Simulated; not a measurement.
Entries from a set of simulations; values are calculated unless marked as measured.

```json
{"subject": "1T-CrSSe monolayer in a perpendicular field", "lattice_ang": [[3.3363, 0.0, 0.0], [-1.6682, 2.8893, 0.0], [0.0, 0.0, 20.876]], "atoms": [["Se", 0.6667, 0.3333, 0.4311], ["Cr", 1.0, 1.0, 0.5084], ["S", 0.3333, 0.6667, 0.5689]], "method": "plane-wave DFT, PBE-D3(BJ), built-in PAW (and 1 further level or step)", "program": "unnamed code", "settings_of_one_run": "cutoff 420 eV, 18×18×1 k-mesh, smearing width 0.02585 eV, collinear spin, 1 layers, stack 1T-CrSSe monolayer, starting moments -0.17 2.17 -0.1 μB", "cost": "4 runs, 3.9 min in all on 2 threads of Arm Neoverse V2, shared host (the runs of this entry)", "notes": "The run is spin-polarised, with a total moment of 2.16 μB a cell (absolute 2.88). The program’s warnings: xc potential rough in thin density. There is no gap over 0.03 eV, with or without the field. For an open d or f shell that can be the fault of a semilocal functional without a Hubbard term. Spin-orbit coupling is left out.", "results": {"gap_without_field": "none", "work_function_upper_face": "5.70 eV", "step_between_the_vacuum_levels": "0.241 eV", "equivalent_conductor_thickness_atoms_held": "5.03 Å"}}
```

[Logs are printed without paths, hosts, clocks, repeated set-up lines and the standing remarks that a program may print on its own settings, such as how far it seeks lower states.]

[Hosts, paths, dates, database ids (printed as entryN), source tags and the programs' standing remarks are cut or masked in the printed files.]

[Maps of the electrostatic potential energy from the program leave out the sawtooth potential of an applied field or a dipole correction, so their vacuum need not be flat; planar profiles and work functions include it.]
